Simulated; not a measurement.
# Calculated records

```xyz
7
Lattice="5.999 0.000 0.000 0.000 5.999 0.000 0.000 0.000 5.999" Properties=species:S:1:pos:R:3 pbc="T T T" subject="SrGa6: relaxing a made-up structure" method="DFT, PBE, plane-wave PAW, files of the set soft_1, scalar-relativistic, no spin, cell and ions relaxed at zero pressure; PAW set soft_1" program="unnamed code" settings="cutoff 420 eV, 5×5×5 k-mesh, Fermi-Dirac occupations, smearing width 0.05 eV, PAW set soft 1" cost="1 run, 18 s in all on 4 threads of Arm Neoverse V1, shared host (the runs of this entry)" space_group_relaxed="Pm-3m" conventional_cell="a = 5.999, b = 5.999, c = 5.999 Å; α = 90.0°, β = 90.0°, γ = 90.0°" volume_per_atom="30.83 Å³ (guess 18.30)"
Sr    0.000    0.000    0.000
Ga    2.999    2.999    4.823
Ga    2.999    2.999    1.175
Ga    2.999    4.823    2.999
Ga    4.823    2.999    2.999
Ga    2.999    1.175    2.999
Ga    1.175    2.999    2.999
```

```xyz
7
Lattice="5.999 0.000 0.000 0.000 5.999 0.000 0.000 0.000 5.999" Properties=species:S:1:pos:R:3 pbc="T T T" subject="SrGa6, from a guessed structure to a relaxed one" method="DFT, PBE, plane-wave PAW, files of the set soft_1, scalar-relativistic, no spin, cell and ions relaxed at zero pressure; PAW set soft_1" program="unnamed code" settings="cutoff 420 eV, 5×5×5 k-mesh, Fermi-Dirac occupations, smearing width 0.05 eV, PAW set soft 1" cost="1 run, 19 s in all on 4 threads of Arm Neoverse V1, shared host (the runs of this entry)" space_group_relaxed="Pm-3m" conventional_cell="a = 5.999, b = 5.999, c = 5.999 Å; α = 90.0°, β = 90.0°, γ = 90.0°" volume_per_atom="30.84 Å³ (guess 18.38)"
Sr    0.000    0.000    0.000
Ga    3.000    4.824    3.000
Ga    3.000    1.175    3.000
Ga    4.824    3.000    3.000
Ga    1.175    3.000    3.000
Ga    3.000    3.000    4.824
Ga    3.000    3.000    1.175
```

[Logs are printed without paths, hosts, clocks, repeated set-up lines and the standing remarks that a program may print on its own settings, such as how far it seeks lower states.]

[Hosts, paths, dates, database ids (printed as entryN), source tags and the programs' standing remarks are cut or masked in the printed files.]
